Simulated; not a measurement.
An input for the program (ZrS2 (1T monolayer)):

```yaml
crystal:
  lattice:
    - [3.6110148621, 0.0, 0.0]
    - [-1.8055074311, 3.127230604, 0.0]
    - [0.0, 0.0, 28.9]
  atoms:
    - { symbol: Zr, position: [0.0, 0.0, 0.5] }
    - { symbol: S, position: [0.3333333333, 0.6666666667, 0.5497185751] }
    - { symbol: S, position: [0.6666666667, 0.3333333333, 0.4502814249] }
  periodic: [true, true, false]
kpoints:
  mp_grid: { grid: [6, 6, 1] }
  band_path:
    path: [[0.0, 0.0, 0.0], [0.5, 0.0, 0.0], [0.3333333333, 0.3333333333, 0.0]]
    npoints: 1
hamiltonian:
  xc: hse06
scf:
  occupations: { method: fixed }
  n_extra_bands: 5
  convergence: { dr2_threshold: 1.0e-10 }
output:
  eigenvalues: true
```

```sh
dft run input.yaml --threads 3 --pin off --max-ram 92160MiB --backend cuda --events-out ev --progress --plain --runs-dir out --devices 1 --max-vram 13GiB
```

How long will it take on 1 × NVIDIA H100 80GB HBM3 (shared by 6 runs) with 3 threads of AMD EPYC 7R13 (Zen 3), shared host, and how much memory?

It took 22 s; on shared hardware allow 11 s to 43 s. Peak host memory was 1.5 GiB. The sizes that set the cost: 6301 plane waves a state, 7 irreducible k points and 16 SCF cycles.

Exact exchange couples every pair of k points and filled bands, so it costs far more than a semilocal run.

[Paths, hosts, dates, memory and timing lines, banners, echoed tables and standing remarks are left out of the program output.]

[Logs are printed without paths, hosts, clocks, repeated set-up lines and the standing remarks that a program may print on its own settings, such as how far it seeks lower states.]

[Runs of the session that timed out or met a known fault of the program may be left out.]

[Cells called generated may have been cut or substituted from an entry of the Crystallography Open Database or the Materials Project.]

[Hosts, paths, dates, database ids (printed as entryN), source tags and the programs' standing remarks are cut or masked in the printed files.]
